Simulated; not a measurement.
## Mo(110): dipole of the cell against applied field, fitted and tested on a withheld row

System: Mo(110), 5 Mo in the cell. Cell as run: a = 2.728, b = 2.728, c = 26.910 Å, angles 90.0, 90.0, 70.5°, 5 atoms. From the study “How Mo(110) screens a field”.

Method: plane-wave DFT, LDA, built-in PAW; screening of a field by a metal slab. The program's warnings: xc potential rough in thin density. The atoms are held at bulk positions with the tabulated experimental lattice constant.

Results; the value marked ? is withheld:

| applied field (V/Å) | dipole of the cell (e·Å) |
| --- | --- |
| -0.2 | -0.1001 |
| -0.1 | -0.0500 |
| -0.05 | -0.0250 |
| 0 | 0.0000 |
| 0.05 | ? |
| 0.1 | 0.0500 |
| 0.2 | 0.1001 |
| 0.4 | 0.2003 |

Choose a law, fit it, and give the withheld dipole of the cell (applied field = 0.05 V/Å).

**Law.** In a weak field the induced dipole is proportional to the field, so the points should lie on a straight line whose intercept is the permanent dipole. In symbols, p = c0 + c1 F, with dipole of the cell in e·Å.

**Fit.** Least squares on 7 rows: the means are 0.05 for F and 0.0250429 for the value; the sums about the means are Sxx = 0.245 and Sxy = 0.122645. So c1 = Sxy/Sxx = 0.500592 and c0 = 0.0250429 − c1 × 0.05 = 1.3265e-5.

| applied field (V/Å) | computed | fit | computed − fit |
| --- | --- | --- | --- |
| -0.2 | -0.1001 | -0.10011 | 0.00001 |
| -0.1 | -0.0500 | -0.05005 | 0.00005 |
| -0.05 | -0.0250 | -0.02502 | 0.00002 |
| 0 | 0.0000 | 0.00001 | -0.00001 |
| 0.1 | 0.0500 | 0.05007 | -0.00007 |
| 0.2 | 0.1001 | 0.10013 | -0.00003 |
| 0.4 | 0.2003 | 0.20025 | 0.00005 |

The slope, 0.501 e Å²/V, is the response of the cell; times 14.40 eV Å it is a polarisability volume α of 7.21 Å³. Over the cell's area of 7.016 Å², 4πα/A = 12.9 Å, which in a slab model is d (1 − 1/ε).

**Prediction.** At applied field = 0.05 V/Å the law predicts 0.02504 e·Å. The computed value is 0.0250 e·Å, within one unit of its last digit of the prediction. The row lies between fitted rows, so this is an interpolation. The miss is of the size of the rounding of the printed values.

Wall times in the study that this comes from, which may hold more runs than are used here (SCF, LDA, Mo, 5 atoms, k-mesh 20×20×1, cutoff 420 eV): 8 runs, 2.5 to 4.4 min each, on 2 threads of Arm Neoverse N1, shared host.

[Hosts, paths, dates, database ids (printed as entryN), source tags and the programs' standing remarks are cut or masked in the printed files.]

[Maps of the electrostatic potential energy from the program leave out the sawtooth potential of an applied field or a dipole correction, so their vacuum need not be flat; planar profiles and work functions include it.]
